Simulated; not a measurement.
# Phonons of LiW2 in the C11b ordering

Question: is the lattice of LiW2 in the C11b ordering stable, and if so, what are its coupling constant and resistivity?

Method: DFT PBE, scalar-relativistic, plane waves, PAW.

This is a report of a sequence of runs, with most program output left out.

The structure was built from a prototype and need not be the compound's stable phase.

## Step 1: Starting point

Symmetry: I4/mmm, No. 139, tetragonal system. The conventional cell has a = 3.277 Å, b = 3.277 Å, c = 9.832 Å, α = 90.00°, β = 90.00°, γ = 90.00°. Li has 8 W at 2.84 Å nearest. W has 4 Li at 2.84 Å and 4 W at 2.84 Å nearest. Farther neighbours are not listed.

## Step 2: Rough relaxation

Large forces or a large pressure at the start call for a first relaxation with loose thresholds.

Input file input.yaml:

```yaml
crystal:
  lattice:
    - [3.27747, 0.0, 0.0]
    - [0.0, 3.27747, 0.0]
    - [1.63873, 1.63873, 4.9162]
  atoms:
    - { symbol: Li, position: [0.0, 0.0, 0.0] }
    - { symbol: W, position: [0.66666667, 0.66666667, 0.66666667] }
    - { symbol: W, position: [0.33333333, 0.33333333, 0.33333333] }
kpoints:
  mp_grid: { grid: [6, 6, 6] }
hamiltonian:
  xc: pbe
scf:
  occupations: { method: gaussian, width: 0.1 }
output:
  forces: true
  stress: true
  eigenvalues: true
relax:
  adjacent_minimum: "off"
  f_tol: 0.05
  max_steps: 80
  cell: { stress_tol: 0.5 }
```

Command:

```console
$ dft run input.yaml --threads 4 --pin off --max-ram 8192MiB --backend cpu --events-out ev --progress --plain --runs-dir out
```

Run time: 3.6 s. Hardware: 4 threads of Intel Xeon Platinum 8488C (Sapphire Rapids), shared host; peak memory 0.42 GiB; 12 s of CPU time.

The steps of the relaxation:

| step | energy less that of the first step (eV) | largest force component (eV/Å) | pressure (GPa) | volume (Å³) |
| --- | --- | --- | --- | --- |
| 1 | 0.0000 | 2.2875 | -21.90 | 52.81 |
| 2 | -0.8851 | 0.4079 | -2.60 | 48.05 |
| 3 | -1.0318 | 0.5485 | -1.64 | 47.77 |
| 4 | -1.1493 | 0.5271 | -1.42 | 45.94 |
| 5 | -1.1745 | 0.1741 | 4.48 | 43.37 |
| 6 | -1.2022 | 0.0158 | 0.44 | 44.37 |
| 7 | -1.2034 | 0.0033 | -0.13 | 44.53 |
| 8* | -1.2024 | 0.0031 | -0.14 | 44.53 |

Relaxation steps marked * repeat the geometry before them on a plane-wave basis chosen anew for their cell, so energy and pressure can jump there.

The run keeps the 16 symmetry operations that it works with, so distortions that break them were not tested.

| cell as run | before | after | change |
| --- | --- | --- | --- |
| a (Å) | 3.277 | 3.309 | +1.0 % |
| b (Å) | 3.277 | 3.309 | +1.0 % |
| c (Å) | 5.435 | 4.692 | -13.7 % |
| α (°) | 72.45 | 69.35 | -4.3 % |
| β (°) | 72.45 | 69.35 | -4.3 % |
| volume (Å³/atom) | 17.60 | 14.84 | -15.7 % |

The atoms that moved most (Å, as changes of fractional coordinates times the final cell):

| atom | dx | dy | dz | length |
| --- | --- | --- | --- | --- |
| W3 | 0.000 | 0.000 | 0.017 | 0.017 |
| W2 | 0.000 | 0.000 | -0.017 | 0.017 |

The relaxed structure:

```
Li W
1.0
     3.30925    0.00000    0.00000
     0.00000    3.30925    0.00000
     1.65462    1.65462    4.06660
Li W
1 2
Direct
  0.00000 0.00000 0.00000
  0.66881 0.66881 0.66238
  0.33119 0.33119 0.33762
```

This step gave:

```
pressure          : -0.1392 GPa
volume per atom   : 14.84 Å³
metallic on mesh  : yes
gap on the k-mesh : 0 eV
```

The largest force is now 0.0031 eV/Å and the largest stress component 0.23 GPa.

## Step 3: Relaxing cell and atoms

Lattice constant and positions set the bands and the force constants, so the cell is relaxed first.

input.yaml, the sections that differ from step 2:

```yaml
crystal:
  lattice:
    - [3.3092523152, 0.0, 1.6828e-06]
    - [0.0, 3.3092523152, 1.6828e-06]
    - [1.6546240896, 1.6546240896, 4.0665994953]
  atoms:
    - { symbol: Li, position: [0.0, 0.0, 0.0] }
    - { symbol: W, position: [0.6688075057, 0.6688075057, 0.6623849887] }
    - { symbol: W, position: [0.3311924943, 0.3311924943, 0.3376150113] }
kpoints:
  mp_grid: { grid: [10, 10, 10] }
relax:
  adjacent_minimum: "off"
  f_tol: 0.005
  max_steps: 80
  cell: { stress_tol: 0.05 }
# hamiltonian, scf, output: as in step 2
```

The job ended after 4.9 s (4 threads; peak memory 0.47 GiB; 17 s of CPU time).

The steps of the relaxation:

| step | energy less that of the first step (eV) | largest force component (eV/Å) | pressure (GPa) | volume (Å³) |
| --- | --- | --- | --- | --- |
| 1 | 0.0000 | 0.1046 | -0.16 | 44.53 |
| 2 | -0.0012 | 0.0624 | 0.55 | 44.46 |
| 3 | -0.0013 | 0.0233 | -0.34 | 44.64 |
| 4 | -0.0015 | 0.0012 | -0.01 | 44.56 |
| 5 | -0.0015 | 0.0012 | -0.01 | 44.56 |

The log counts 1 steps on a newly chosen plane-wave basis, not all of them marked here; energy and pressure can jump at such steps.

| conventional cell, symmetrised | before | after | change |
| --- | --- | --- | --- |
| a (Å) | 3.309 | 3.301 | -0.3 % |
| b (Å) | 3.309 | 3.301 | -0.3 % |
| c (Å) | 8.133 | 8.180 | +0.6 % |
| volume (Å³/atom) | 14.84 | 14.85 | +0.1 % |

The relaxed structure:

```cif
data_structure
_symmetry_space_group_name_H-M 'P 1'
_symmetry_Int_Tables_number 1
_cell_length_a 3.3010
_cell_length_b 3.3010
_cell_length_c 4.7091
_cell_angle_alpha 69.483
_cell_angle_beta 69.483
_cell_angle_gamma 90.000
_cell_volume 44.56
loop_
_atom_site_label
_atom_site_type_symbol
_atom_site_fract_x
_atom_site_fract_y
_atom_site_fract_z
_atom_site_occupancy
Li1 Li 0.00000 0.00000 0.00000 1
W2 W 0.66951 0.66951 0.66097 1
W3 W 0.33049 0.33049 0.33903 1
```

This step gave:

| Property | Result |
| --- | --- |
| pressure | -0.005918 GPa |
| volume per atom | 14.85 Å³ |

The largest force is now 0.0012 eV/Å and the largest stress component 0.0075 GPa.

## Step 4: Relaxing tightly for phonons

Phonons are second derivatives about the minimum, so the remaining forces must be small: the thresholds are tightened.

Input file input.yaml:

```yaml
crystal:
  lattice:
    - [3.3009546344, 0.0, 1.6786e-06]
    - [0.0, 3.3009546344, 1.6786e-06]
    - [1.6504752374, 1.6504752374, 4.0898995898]
  atoms:
    - { symbol: Li, position: [0.0, 0.0, 0.0] }
    - { symbol: W, position: [0.669514744, 0.669514744, 0.660970512] }
    - { symbol: W, position: [0.330485256, 0.330485256, 0.339029488] }
kpoints:
  mp_grid: { grid: [10, 10, 10] }
hamiltonian:
  xc: pbe
scf:
  occupations: { method: methfessel_paxton, width: 0.2 }
output:
  forces: true
  stress: true
  eigenvalues: true
relax:
  adjacent_minimum: "off"
  f_tol: 0.001
  max_steps: 60
  cell: { stress_tol: 0.01 }
```

The job ended after 4.2 s (4 threads; peak memory 0.47 GiB).

Little changed from the start: no atom moved by 0.005 Å and no cell edge by 0.1 %.

Numbers from this step:

```
pressure : 2.48e-5 GPa
```

The largest force is now 1.4e-4 eV/Å and the largest stress component 0.0014 GPa, small enough for phonons.

## Step 5: Lattice stability: q 2×2×2, k 6×6×6

Couplings are defined for a stable lattice alone, so phonons come first.

Input file input.yaml:

```yaml
crystal:
  lattice:
    - [3.3012202492, 0.0, 1.6787e-06]
    - [0.0, 3.3012202492, 1.6787e-06]
    - [1.6506080455, 1.6506080455, 4.0884942965]
  atoms:
    - { symbol: Li, position: [0.0, 0.0, 0.0] }
    - { symbol: W, position: [0.6694821332, 0.6694821332, 0.6610357335] }
    - { symbol: W, position: [0.3305178668, 0.3305178668, 0.3389642665] }
kpoints:
  mp_grid: { grid: [6, 6, 6] }
hamiltonian:
  xc: pbe
scf:
  occupations: { method: methfessel_paxton, width: 0.2 }
output:
  eigenvalues: true
phonons:
  method: dfpt
  qmesh: [2, 2, 2]
  temperatures: { t_max: 1000, t_step: 50 }
  qpath:
    path:
      - [[0.0, 0.0, 0.0], [0.5, 0.5, 0.5], [0.5, 0.5, 0.75], [0.5, 0.0, 0.5], [0.0, 0.0, 0.0], [0.0, 0.0, 0.5], [0.4185047, 0.0, 0.70925235]]
      - [[0.5814953, 0.0, 0.29074765], [0.0, 0.0, 0.0]]
      - [[0.5, 0.5, 0.5], [0.5814953, 0.4185047, 0.5]]
      - [[0.4185047, 0.4185047, 0.9185047], [0.0, 0.0, 0.5]]
    npoints: 10
```

The job ended after 25 s (4 threads; peak memory 0.66 GiB; 90 s of CPU time).

Numbers from this step:

```yaml
share_of_imaginary_modes_in_the_plain_interpolation_between_solved_wavevectors: 0.0105
highest_frequency_solved_or_plainly_interpolated: 529.4 cm⁻¹
```

Solved on the 2×2×2 mesh alone; all other wavevectors are interpolated. Phonon branches along the path, in cm⁻¹:

| point | branch 1 | branch 2 | branch 3 | branch 4 | branch 5 | branch 6 | branch 7 | branch 8 | branch 9 |
| --- | --- | --- | --- | --- | --- | --- | --- | --- | --- |
| Γ | 0 | 0 | 0 | 160 | 160 | 167 | 469 | 469 | 524 |
| halfway | 52 | 54 | 123 | 125 | 132 | 170 | 457 | 466 | 527 |
| X | 45 | 69 | 127 | 140 | 141 | 175 | 452 | 464 | 529 |
| halfway | 48 | 65 | 126 | 141 | 147 | 170 | 454 | 462 | 529 |
| P | 56 | 56 | 125 | 142 | 160 | 160 | 458 | 458 | 529 |
| halfway | 61 | 81 | 112 | 126 | 149 | 156 | 455 | 461 | 528 |
| N | 25 | 87 | 122 | 126 | 131 | 144 | 451 | 465 | 527 |
| halfway | -30 | 77 | 96 | 137 | 149 | 152 | 460 | 467 | 526 |
| Γ | 0 | 0 | 0 | 160 | 160 | 167 | 469 | 469 | 524 |
| halfway | 25 | 25 | 88 | 135 | 135 | 181 | 463 | 463 | 526 |
| M | 52 | 52 | 98 | 98 | 128 | 192 | 457 | 457 | 527 |
| halfway | 76 | 79 | 100 | 109 | 118 | 169 | 455 | 459 | 527 |
| S | 82 | 108 | 116 | 118 | 120 | 126 | 451 | 463 | 528 |
| jump to S0 | 82 | 108 | 116 | 118 | 120 | 126 | 451 | 463 | 528 |
| halfway | 7 | 86 | 96 | 129 | 150 | 152 | 458 | 468 | 526 |
| Γ | 0 | 0 | 0 | 160 | 160 | 167 | 469 | 469 | 524 |
| jump to X | 45 | 69 | 127 | 140 | 141 | 175 | 452 | 464 | 529 |
| halfway | 51 | 69 | 127 | 139 | 141 | 173 | 452 | 464 | 529 |
| R | 63 | 70 | 127 | 134 | 139 | 169 | 453 | 463 | 529 |
| jump to G | 63 | 70 | 127 | 134 | 139 | 169 | 453 | 463 | 529 |
| halfway | 66 | 105 | 112 | 113 | 117 | 155 | 457 | 457 | 528 |
| M | 52 | 52 | 98 | 98 | 128 | 192 | 457 | 457 | 527 |

Lowest modes at the softest wavevector of the mesh. The modes at q = (0.500, 0.000, 0.000) (shares of kinetic energy by element, %):

| mode | frequency (cm⁻¹) | Li % | W % |
| --- | --- | --- | --- |
| 1 | 24.9 | 2 | 98 |
| 2 | 87.2 | 0 | 100 |
| 3 | 122.4 | 0 | 100 |
| 4 | 126.0 | 0 | 100 |
| 5 | 130.8 | 1 | 99 |
| 6 | 143.9 | 0 | 100 |

Displacements in mode 1 (24.9 cm⁻¹), the largest set to 1, in the home cell:
```
Li1  0.70  0.00  0.75
W2  -0.44  0.00 -1.00
W3   0.44  0.00  1.00
```

Displacements in mode 4 (126.0 cm⁻¹), the largest set to 1, in the home cell:
```
Li1  0.00  0.03  0.00
W2   0.00 -1.00  0.00
W3   0.00  1.00  0.00
```

The modes has structure finer than the step of the table below, so its rows give means over 25 cm⁻¹, whole bins alone (the curve runs from -40.2 to 555 cm⁻¹). Peaks (cm⁻¹: height): Li 457.9: 0.113, 529.0: 0.0842; W 128.3: 0.0679.

Phonopy on the run's constants, 19x19x13 mesh, Gaussian sigma 4.3 cm⁻¹. Modes against wavenumber; means over each step; values in 1/cm⁻¹/cell:

| wavenumber (cm⁻¹) | Li | W |
| --- | --- | --- |
| -25 | 4.2e-5 | 0.00260 |
| 0 | 3.6e-5 | 0.00214 |
| 25 | 1.1e-4 | 0.00707 |
| 50 | 3.3e-4 | 0.0230 |
| 75 | 2.9e-4 | 0.0309 |
| 100 | 2.0e-4 | 0.0426 |
| 125 | 3.1e-4 | 0.0648 |
| 150 | 3.1e-4 | 0.0520 |
| 175 | 3.0e-5 | 0.0129 |
| 200 | 0 | 3.2e-4 |
| 225 | 0 | 0 |
| 250 | 0 | 0 |
| 275 | 0 | 0 |
| 300 | 0 | 0 |
| 325 | 0 | 0 |
| 350 | 0 | 0 |
| 375 | 0 | 0 |
| 400 | 0 | 0 |
| 425 | 1.1e-5 | 0 |
| 450 | 0.0531 | 9.2e-4 |
| 475 | 0.0255 | 3.6e-4 |
| 500 | 4.5e-5 | 4.4e-7 |
| 525 | 0.0387 | 3.7e-4 |

No LO-TO term; unit eigenvectors of the mass-weighted matrix. The modes at Γ (shares of kinetic energy by element, %):

| mode | frequency (cm⁻¹) | symmetry | Li % | W % |
| --- | --- | --- | --- | --- |
| 1 | 0.0 | unnamed | 2 | 98 |
| 2 | 0.0 | unnamed | 2 | 98 |
| 3 | 0.0 | unnamed | 2 | 98 |
| 4 | 159.7 | Eg | 0 | 100 |
| 5 | 159.7 | Eg | 0 | 100 |
| 6 | 167.3 | A1g | 0 | 100 |
| 7 | 468.8 | Eu | 98 | 2 |
| 8 | 468.8 | Eu | 98 | 2 |
| 9 | 524.5 | A2u | 98 | 2 |

Displacements in mode 4 (159.7 cm⁻¹), the largest set to 1:
```
Li1  0.00  0.00  0.00
W2  -0.48 -1.00  0.00
W3   0.48  1.00  0.00
```

Displacements in mode 9 (524.5 cm⁻¹), the largest set to 1:
```
Li1  0.00  0.00  1.00
W2   0.00  0.00 -0.02
W3   0.00  0.00 -0.02
```

Among the solved wavevectors the lowest mode, translations apart, is 24.9 cm⁻¹, so these are real on this k mesh.

## Step 6: Resistivity: q 2×2×2, k 6×6×6, scattering 8×8×8

The cheapest meshes give a first estimate and the cost of a run.

input.yaml, as its differences from that of step 5:

```diff
@@ -28 +28,5 @@
     npoints: 10
+  electrical_resistivity:
+    mesh: [8, 8, 8]
+    temperatures: [20.0, 50.0, 77.0, 100.0, 150.0, 200.0, 300.0, 400.0, 600.0, 800.0]
+  electron_occupations: "off"
```

The job ended after 31 s (4 threads; peak memory 0.67 GiB).

The run ended with an error.

The program's message: “electrical resistivity: the mode of lowest frequency at the wavevector [0.0000, 0.2500, 0.0000] is imaginary, -29.85 cm⁻¹ (written negative): every mode at the wavevectors of the force constants' own …”

The run stops because a mode is imaginary on the scattering mesh, where no scattering rate is defined; denser k meshes, other smearings and, between solved wavevectors, finer q meshes show whether the instability is real.

## Step 7: Resistivity: q 2×2×2, k 8×8×8, scattering 12×12×12

The next rung changes the k mesh of the density and its response; the scattering mesh, which samples the Fermi surface.

input.yaml, as its differences from that of step 6:

```diff
@@ -10,3 +10,3 @@
 kpoints:
-  mp_grid: { grid: [6, 6, 6] }
+  mp_grid: { grid: [8, 8, 8] }
 hamiltonian:
@@ -29,4 +29,3 @@
   electrical_resistivity:
-    mesh: [8, 8, 8]
+    mesh: [12, 12, 12]
     temperatures: [20.0, 50.0, 77.0, 100.0, 150.0, 200.0, 300.0, 400.0, 600.0, 800.0]
-  electron_occupations: "off"
```

Wall time 67 s (4 threads); peak memory 0.92 GiB.

The run ended with an error.

The program's message: “electrical resistivity: the mode of lowest frequency at the wavevector [0.0000, 0.1667, 0.0833] is imaginary, -11.52 cm⁻¹ (written negative): every mode at the wavevectors of the force constants' own …”

The run stops because a mode is imaginary on the scattering mesh, where no scattering rate is defined; denser k meshes, other smearings and, between solved wavevectors, finer q meshes show whether the instability is real.

## Step 8: Summary of results

```
phonon run of the rows without a label of their own : PBE, q 2×2×2, k 6×6×6
softest mode on the q mesh                          : 24.9 cm⁻¹ at q = (0.5, 0, 0)
highest frequency, solved or plainly interpolated   : 529 cm⁻¹
```

In words: No coupling constant or resistivity was obtained: the scattering run stopped at an imaginary mode. Spin–orbit coupling, left out here, matters for W. The structure was built by hand as an ordered model, and its stability against other phases was not tested.

[Logs are printed without paths, hosts, clocks, repeated set-up lines and the standing remarks that a program may print on its own settings, such as how far it seeks lower states.]

[Hosts, paths, dates, database ids (printed as entryN), source tags and the programs' standing remarks are cut or masked in the printed files.]
